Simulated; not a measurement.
**TeMoS monolayer, Janus under uniaxial strain along a, the zigzag direction, with the width clamped**

Aim: how do the optical modes of TeMoS monolayer, Janus shift and split under this strain?

Program: an electronic-structure code. Level of theory: DFT PBEsol, scalar-relativistic, plane waves, PAW; PAW set soft_1. Results are calculated unless marked as measured.

Most raw output is cut from this account.

**1. Set-up**

The cell holds 3 atoms: 1 Mo, 1 S and 1 Te. Cell: a = 3.300 Å, b = 3.300 Å, c = 30.400 Å, α = 90.0°, β = 90.0°, γ = 120.0°. Vacuum lies along c. The height across the vacuum is the one that the program set for its solve, not the one typed.

**2. A rough relaxation first**

A rough relaxation comes first, because large forces or stress need no tight tolerances yet. The program lengthens the typed cell of 20.0 Å along the normal to 30.4 Å, as its cut-off of the electrostatics needs, and moves no atom.

input.yaml

```yaml
crystal:
  lattice:
    - [3.3, 0.0, 0.0]
    - [-1.65, 2.85788, 0.0]
    - [0.0, 0.0, 20.0]
  atoms:
    - { symbol: Mo, position: [0.333333, 0.666667, 0.5] }
    - { symbol: S, position: [0.666667, 0.333333, 0.58] }
    - { symbol: Te, position: [0.666667, 0.333333, 0.415] }
  periodic: [true, true, false]
kpoints:
  mp_grid: { grid: [9, 9, 1] }
hamiltonian:
  xc: pbesol
  pseudopotentials: { kind: paw, paw: { folder: soft_1 }, xc_functional: pbe }
scf:
  occupations: { method: gaussian, width: 0.1 }
output:
  forces: true
  stress: true
  eigenvalues: true
relax:
  adjacent_minimum: "off"
  f_tol: 0.05
  max_steps: 80
  cell: { stress_2d_tol: 0.02 }
```

Run with:

```sh
$ dft run input.yaml --threads 4 --pin off --max-ram 16384MiB --backend cpu --events-out ev --progress --plain --runs-dir out
```

The job ended after 9.1 s (4 threads of Intel Xeon 6975P-C (Granite Rapids), shared host; peak memory 0.65 GiB).

Step by step:

```tsv
step	energy less that of the first step (eV)	largest force component (eV/Å)	volume (Å³)
1	0.0000	4.6964	286.70
2	-0.2189	2.0593	290.14
3	-0.3823	0.6418	290.73
4	-0.3959	0.2347	288.82
5	-0.3979	0.0199	289.12
6*	-0.3980	0.0199	289.12
```

Relaxation steps marked * repeat the geometry before them on a plane-wave basis chosen anew for their cell, so energy and pressure can jump there.

The run keeps the 6 symmetry operations that it works with, so distortions that break them were not tested.

```tsv
cell as run	before	after	change
a (Å)	3.300	3.314	+0.4 %
b (Å)	3.300	3.314	+0.4 %
```

The atoms that moved most (Å, along periodic axes as changes of fractional coordinates times the final cell, across vacuum about the mean position):

```tsv
atom	dx	dy	dz	length
Mo1	0.000	0.000	0.110	0.110
Te3	0.000	0.000	-0.089	0.089
S2	0.000	0.000	-0.021	0.021
```

The relaxed structure:

```
Mo S Te
1.0
     3.31390    0.00000    0.00000
    -1.65695    2.86992    0.00000
     0.00000    0.00000   30.40000
Mo S Te
1 1 1
Direct
  0.33333 0.66667 0.33256
  0.66667 0.33333 0.38089
  0.66667 0.33333 0.27009
```

Numbers from this step:

```yaml
gap_on_the_k_mesh: 1.179 eV
area_per_atom: 3.17 Å²
```

The relaxation ends with a largest force component of 0.020 eV/Å.

**3. Bringing the structure to rest**

The cell and atoms are relaxed, since residual forces and stress would shift the frequencies.

input.yaml, the sections that differ from step 2:

```yaml
crystal:
  lattice:
    - [3.313896498, 0.0, 0.0]
    - [-1.656948249, 2.8699185528, 0.0]
    - [0.0, 0.0, 30.4]
  atoms:
    - { symbol: Mo, position: [0.3333333333, 0.6666666667, 0.3325630767] }
    - { symbol: S, position: [0.6666666667, 0.3333333333, 0.3808948008] }
    - { symbol: Te, position: [0.6666666667, 0.3333333333, 0.2700947541] }
  periodic: [true, true, false]
scf:
  occupations: { method: gaussian, width: 0.02 }
relax:
  adjacent_minimum: "off"
  f_tol: 0.005
  max_steps: 80
  cell: { stress_2d_tol: 0.02 }
# kpoints, hamiltonian, output: as in step 2
```

Wall time 6 s (4 threads); peak memory 0.65 GiB.

Little changed from the start: no atom moved by 0.005 Å and no cell edge by 0.1 %.

Numbers from this step:

* gap on the k-mesh: 1.174 eV
* area per atom: 3.171 Å²

**4. Tight relaxation**

Phonons need small forces and stress, so the relaxation is finished with tight tolerances on 9×9×1 k points.

input.yaml

```yaml
crystal:
  lattice:
    - [3.3143230745, 0.0, 0.0]
    - [-1.6571615372, 2.8702879788, 0.0]
    - [0.0, 0.0, 30.4]
  atoms:
    - { symbol: Mo, position: [0.3333333333, 0.6666666667, 0.3325514139] }
    - { symbol: S, position: [0.6666666667, 0.3333333333, 0.380863399] }
    - { symbol: Te, position: [0.6666666667, 0.3333333333, 0.2701378187] }
  periodic: [true, true, false]
kpoints:
  mp_grid: { grid: [9, 9, 1] }
hamiltonian:
  xc: pbesol
  pseudopotentials: { kind: paw, paw: { folder: soft_1 }, xc_functional: pbe }
scf:
  occupations: { method: fixed }
output:
  forces: true
  stress: true
  eigenvalues: true
  write_density: true
  write_potential: true
  elf: true
  volumetric_format: npy
relax:
  adjacent_minimum: "off"
  f_tol: 0.001
  max_steps: 60
  cell: { stress_2d_tol: 0.002 }
```

Run time: 4.1 s. Hardware: 4 threads; peak memory 0.64 GiB.

Little changed from the start: no atom moved by 0.005 Å and no cell edge by 0.1 %.

ELF in the ac plane at fractional y = 0.333, with atoms of S and Te within 0.2 Å of it. It is the smooth field of the valence electrons, not physical close to the nuclei.

Values, 24 rows by 14 columns, each cell a mean:
```
0.00 0.00 0.00 0.00 0.00 0.00 0.00 0.00 0.00 0.00 0.00 0.00 0.00 0.00
0.00 0.00 0.00 0.00 0.00 0.00 0.00 0.00 0.00 0.00 0.00 0.00 0.00 0.00
0.00 0.00 0.00 0.00 0.00 0.00 0.00 0.00 0.00 0.00 0.00 0.00 0.00 0.00
0.00 0.00 0.00 0.00 0.00 0.00 0.00 0.00 0.00 0.00 0.00 0.00 0.00 0.00
0.00 0.00 0.00 0.00 0.00 0.00 0.00 0.00 0.00 0.00 0.00 0.00 0.00 0.00
0.00 0.00 0.00 0.00 0.00 0.00 0.00 0.00 0.00 0.00 0.00 0.00 0.00 0.00
0.00 0.00 0.00 0.00 0.00 0.00 0.00 0.00 0.00 0.00 0.00 0.00 0.00 0.00
0.00 0.00 0.00 0.00 0.00 0.00 0.00 0.00 0.00 0.00 0.00 0.00 0.00 0.00
0.00 0.00 0.00 0.00 0.00 0.00 0.00 0.00 0.00 0.00 0.00 0.00 0.00 0.00
0.00 0.00 0.00 0.00 0.00 0.00 0.00 0.00 0.00 0.00 0.00 0.00 0.00 0.00
0.00 0.00 0.00 0.00 0.00 0.00 0.00 0.00 0.00 0.00 0.00 0.00 0.00 0.00
0.00 0.00 0.00 0.00 0.00 0.00 0.00 0.00 0.00 0.00 0.00 0.00 0.00 0.00
0.00 0.00 0.00 0.00 0.00 0.01 0.02 0.04 0.06 0.07 0.07 0.05 0.03 0.01
0.15 0.04 0.01 0.02 0.09 0.28 0.47 0.61 0.68 0.71 0.70 0.65 0.55 0.38
0.58 0.28 0.12 0.17 0.43 0.73 0.83 0.76 0.56 0.45 0.49 0.66 0.82 0.80
0.31 0.24 0.22 0.23 0.28 0.40 0.51 0.56 0.53 0.47 0.49 0.55 0.55 0.46
0.33 0.25 0.22 0.23 0.30 0.37 0.40 0.38 0.34 0.32 0.33 0.36 0.40 0.40
0.53 0.41 0.28 0.33 0.49 0.52 0.43 0.27 0.14 0.09 0.11 0.20 0.35 0.48
0.40 0.18 0.08 0.11 0.28 0.54 0.69 0.74 0.75 0.74 0.75 0.75 0.72 0.63
0.03 0.01 0.01 0.01 0.02 0.07 0.14 0.23 0.29 0.32 0.31 0.26 0.19 0.10
0.00 0.00 0.00 0.00 0.00 0.00 0.00 0.00 0.01 0.01 0.01 0.00 0.00 0.00
0.00 0.00 0.00 0.00 0.00 0.00 0.00 0.00 0.00 0.00 0.00 0.00 0.00 0.00
0.00 0.00 0.00 0.00 0.00 0.00 0.00 0.00 0.00 0.00 0.00 0.00 0.00 0.00
0.00 0.00 0.00 0.00 0.00 0.00 0.00 0.00 0.00 0.00 0.00 0.00 0.00 0.00
```
Columns run along a (3.3 Å), rows up along c (30.4 Å). Atoms in or near the plane, at fractional coordinates: S at (0.67, 0.38), Te at (0.67, 0.27).

Electrostatic potential energy in the ac plane at fractional y = 0.333, with atoms of S and Te within 0.2 Å of it. With pseudopotentials it is smooth inside the atoms' cores, unlike the true potential.

Values in eV, 24 rows by 14 columns, each cell a mean:
```
 -1  -1  -1  -1  -1  -1  -1  -1  -1  -1  -1  -1  -1  -1
 -1  -1  -1  -1  -1  -1  -1  -1  -1  -1  -1  -1  -1  -1
 -1  -1  -1  -1  -1  -1  -1  -1  -1  -1  -1  -1  -1  -1
 -1  -1  -1  -1  -1  -1  -1  -1  -1  -1  -1  -1  -1  -1
  0   0   0   0   0   0   0   0   0   0   0   0   0   0
  1   1   1   1   1   1   1   1   1   1   1   1   1   1
  1   1   1   1   1   1   1   1   1   1   1   1   1   1
  1   1   1   1   1   1   1   1   1   1   1   1   1   1
  1   1   1   1   1   1   1   1   1   1   1   1   1   1
  1   1   1   1   1   1   1   1   1   1   1   1   1   1
  1   1   1   1   1   1   1   1   1   1   1   1   1   1
  1   1   1   1   1   1   1   1   1   1   1   1   1   1
  1   1   1   1   1   1   1   1   1   1   1   1   1   1
  0   0   0   0   0   0   0   0  -1  -1  -1  -1   0   0
 -4  -2  -1  -2  -3  -7 -17 -26 -29 -30 -29 -28 -22 -11
 -9 -12 -13 -13 -11  -9 -10 -14 -17 -18 -18 -16 -12  -9
 -9 -10 -12 -11 -10  -9 -11 -14 -15 -16 -16 -15 -12 -10
-11  -6  -4  -5  -8 -18 -31 -29 -16  -9 -11 -23 -32 -26
 -3  -2  -2  -2  -2  -3  -5  -8 -10 -11 -11  -9  -6  -4
 -1  -1  -1  -1  -1  -1  -1  -1  -1  -1  -1  -1  -1  -1
 -1  -1  -1  -1  -1  -1  -1  -1  -1  -1  -1  -1  -1  -1
 -1  -1  -1  -1  -1  -1  -1  -1  -1  -1  -1  -1  -1  -1
 -1  -1  -1  -1  -1  -1  -1  -1  -1  -1  -1  -1  -1  -1
 -1  -1  -1  -1  -1  -1  -1  -1  -1  -1  -1  -1  -1  -1
```
Columns run along a (3.3 Å; values clipped at the 3rd and 97th percentile), rows up along c (30.4 Å). Atoms in or near the plane, at fractional coordinates: S at (0.67, 0.38), Te at (0.67, 0.27).

Valence density in the ac plane at fractional y = 0.333, with atoms of S and Te within 0.2 Å of it. It is the smooth field of the valence electrons, not physical close to the nuclei.

Values in e/Å³, 24 rows by 14 columns, each cell a mean:
```
 0  0  0  0  0  0  0  0  0  0  0  0  0  0
 0  0  0  0  0  0  0  0  0  0  0  0  0  0
 0  0  0  0  0  0  0  0  0  0  0  0  0  0
 0  0  0  0  0  0  0  0  0  0  0  0  0  0
 0  0  0  0  0  0  0  0  0  0  0  0  0  0
 0  0  0  0  0  0  0  0  0  0  0  0  0  0
 0  0  0  0  0  0  0  0  0  0  0  0  0  0
 0  0  0  0  0  0  0  0  0  0  0  0  0  0
 0  0  0  0  0  0  0  0  0  0  0  0  0  0
 0  0  0  0  0  0  0  0  0  0  0  0  0  0
 0  0  0  0  0  0  0  0  0  0  0  0  0  0
 0  0  0  0  0  0  0  0  0  0  0  0  0  0
 0  0  0  0  0  0  0  0  0  0  0  0  0  0
 0  0  0  0  0  0  0  0  0  0  0  0  0  0
 0  0  0  0  0  0  1  1  1  1  1  1  1  1
 0  0  0  0  0  0  1  1  1  1  1  1  1  0
 0  0  0  0  0  0  0  0  1  1  1  1  0  0
 0  0  0  0  0  1  1  3  8 11 10  5  2  1
 0  0  0  0  0  0  0  0  0  0  0  0  0  0
 0  0  0  0  0  0  0  0  0  0  0  0  0  0
 0  0  0  0  0  0  0  0  0  0  0  0  0  0
 0  0  0  0  0  0  0  0  0  0  0  0  0  0
 0  0  0  0  0  0  0  0  0  0  0  0  0  0
 0  0  0  0  0  0  0  0  0  0  0  0  0  0
```
Columns run along a (3.3 Å), rows up along c (30.4 Å). Atoms in or near the plane, at fractional coordinates: S at (0.67, 0.38), Te at (0.67, 0.27).

The largest force component left is 0.32 meV/Å, within the tolerances set.

**5. Zone-centre response at rest**

The force constants come from the linear response of the density to a displacement.

The modes at rest are the reference of the series.

Edit input.yaml of step 4 so:

```diff
@@ -18,13 +18,4 @@
 output:
-  forces: true
-  stress: true
   eigenvalues: true
-  write_density: true
-  write_potential: true
-  elf: true
-  volumetric_format: npy
-relax:
-  adjacent_minimum: "off"
-  f_tol: 0.001
-  max_steps: 60
-  cell: { stress_2d_tol: 0.002 }
+phonons:
+  method: dfpt
```

It took 19 s on 4 threads; peak memory 1.1 GiB; 69 s of CPU time.

Numbers from this step:

```
sum-rule residual before enforcement                    : 3.80e-5 eV/Å²
point group                                             : 3m
highest optical mode at the zone centre (no LO-TO term) : 416.9 cm⁻¹
lowest optical zone-centre mode                         : 162.2 cm⁻¹
```

Without the LO-TO term. Patterns of degenerate modes are one choice out of their space. Modes at Γ, with each element's share of the kinetic energy:

```tsv
mode	frequency (cm⁻¹)	symmetry	Mo %	S %	Te %
1	0.0	acoustic	38	13	50
2	0.0	acoustic	38	13	50
3	0.0	acoustic	38	13	50
4	162.2	E	27	24	49
5	162.2	E	27	24	49
6	231.8	A1	32	18	50
7	336.8	E	35	63	1
8	336.8	E	35	63	1
9	416.9	A1	30	69	0
```

Displacements in mode 5 (162.2 cm⁻¹), the largest set to 1:
```
Mo1 -0.61 -0.06  0.00
S2  -1.00 -0.09  0.00
Te3  0.71  0.06  0.00
```

Displacements in mode 9 (416.9 cm⁻¹), the largest set to 1:
```
Mo1  0.00  0.00 -0.38
S2   0.00  0.00  1.00
Te3  0.00  0.00  0.04
```

Before it was imposed, the acoustic sum rule was missed by 3.8e-5 eV/Å². Small misses are needed for a sound result but don't prove that mesh and cutoff are converged. The lowest optical mode is real, 162 cm⁻¹.

**6. Relaxation of a member: uniaxial strain of +5 % along a, the zigzag direction, with the width clamped**

The cell takes a uniaxial strain of +5 % along a, the zigzag direction, with the width clamped. The cell is held, and the atoms relax in it.

input.yaml, the sections that differ from step 5:

```yaml
crystal:
  lattice:
    - [3.480039228, 0.0, 0.0]
    - [-1.740019614, 2.8702879788, 0.0]
    - [0.0, 0.0, 30.4]
  atoms:
    - { symbol: Mo, position: [0.3313838668, 0.6627677336, 0.3325044318] }
    - { symbol: S, position: [0.6677174217, 0.3354348435, 0.3800512917] }
    - { symbol: Te, position: [0.6675653781, 0.3351307562, 0.2709969081] }
  periodic: [true, true, false]
scf:
  occupations: { method: gaussian, width: 0.02 }
output:
  forces: true
  stress: true
  eigenvalues: true
relax:
  adjacent_minimum: "off"
  f_tol: 0.001
  max_steps: 60
# kpoints, hamiltonian: as in step 5
# phonons: removed
```

Wall time 14 s (4 threads); peak memory 0.72 GiB; 53 s of CPU time.

Relaxation path:

```tsv
step	energy less that of the first step (eV)	largest force component (eV/Å)
1	0.0000	0.0948
2	0.0019	0.2442
3	-0.0007	0.0113
4	-0.0007	0.0042
5	-0.0007	0.0001
```

Relaxation step 2 was tried and not accepted.

The run keeps the 2 symmetry operations that it works with, so distortions that break them were not tested.

The relaxed structure:

```xyz
3
Lattice="3.4800 0.0000 0.0000 -1.7400 2.8703 0.0000 0.0000 0.0000 30.4000" Properties=species:S:1:pos:R:3
Mo    0.0000    1.8995   10.1079
S     1.7400    0.9642   11.5474
Te    1.7400    0.9634    8.2447
```

Numbers from this step:

```
gap on the k-mesh : 0.7139 eV
area per atom     : 3.33 Å²
```

The largest force component left is 0.052 meV/Å.

**7. Modes of this member: uniaxial strain of +5 % along a, the zigzag direction, with the width clamped**

The zone-centre modes follow for uniaxial strain of +5 % along a, the zigzag direction, with the width clamped.

input.yaml, the sections that differ from step 6:

```yaml
crystal:
  lattice:
    - [3.480039228, 0.0, 0.0]
    - [-1.740019614, 2.8702879788, 0.0]
    - [0.0, 0.0, 30.4]
  atoms:
    - { symbol: Mo, position: [0.3308869065, 0.661773813, 0.3324964136] }
    - { symbol: S, position: [0.6679646998, 0.3359293997, 0.379848472] }
    - { symbol: Te, position: [0.6678150603, 0.3356301206, 0.2712077461] }
  periodic: [true, true, false]
scf:
  occupations: { method: fixed }
output:
  eigenvalues: true
phonons:
  method: dfpt
# kpoints, hamiltonian: as in step 6
# relax: removed
```

It took 27 s on 4 threads; peak memory 1.1 GiB.

This step gave:

| Property | Result |
| --- | --- |
| sum-rule residual before enforcement | 1.01e-4 eV/Å² |
| point group | m |
| highest optical mode at the zone centre (no LO-TO term) | 404.6 cm⁻¹ |
| lowest optical zone-centre mode | 159.9 cm⁻¹ |

Without the LO-TO term. Patterns of degenerate modes are one choice out of their space. Modes at Γ, with each element's share of the kinetic energy:

```tsv
mode	frequency (cm⁻¹)	symmetry	Mo %	S %	Te %
1	0.0	acoustic	38	13	50
2	0.0	acoustic	38	13	50
3	0.0	acoustic	38	13	50
4	159.9	A''	27	25	49
5	161.7	A'	27	25	49
6	231.8	A'	32	18	50
7	319.5	A''	36	63	2
8	328.7	A'	36	62	2
9	404.6	A'	30	70	0
```

The lowest optical mode is real, 160 cm⁻¹, and the highest lies at 404.6 cm⁻¹.

For the highest optical mode at the zone centre (no LO-TO term), step 5 gave 417 cm⁻¹; this run, with strain 5 %, gives 405 cm⁻¹ (-3 %).

(Part 1 of 2 ends here.)

[Logs are printed without paths, hosts, clocks, repeated set-up lines and the standing remarks that a program may print on its own settings, such as how far it seeks lower states.]

[Hosts, paths, dates, database ids (printed as entryN), source tags and the programs' standing remarks are cut or masked in the printed files.]
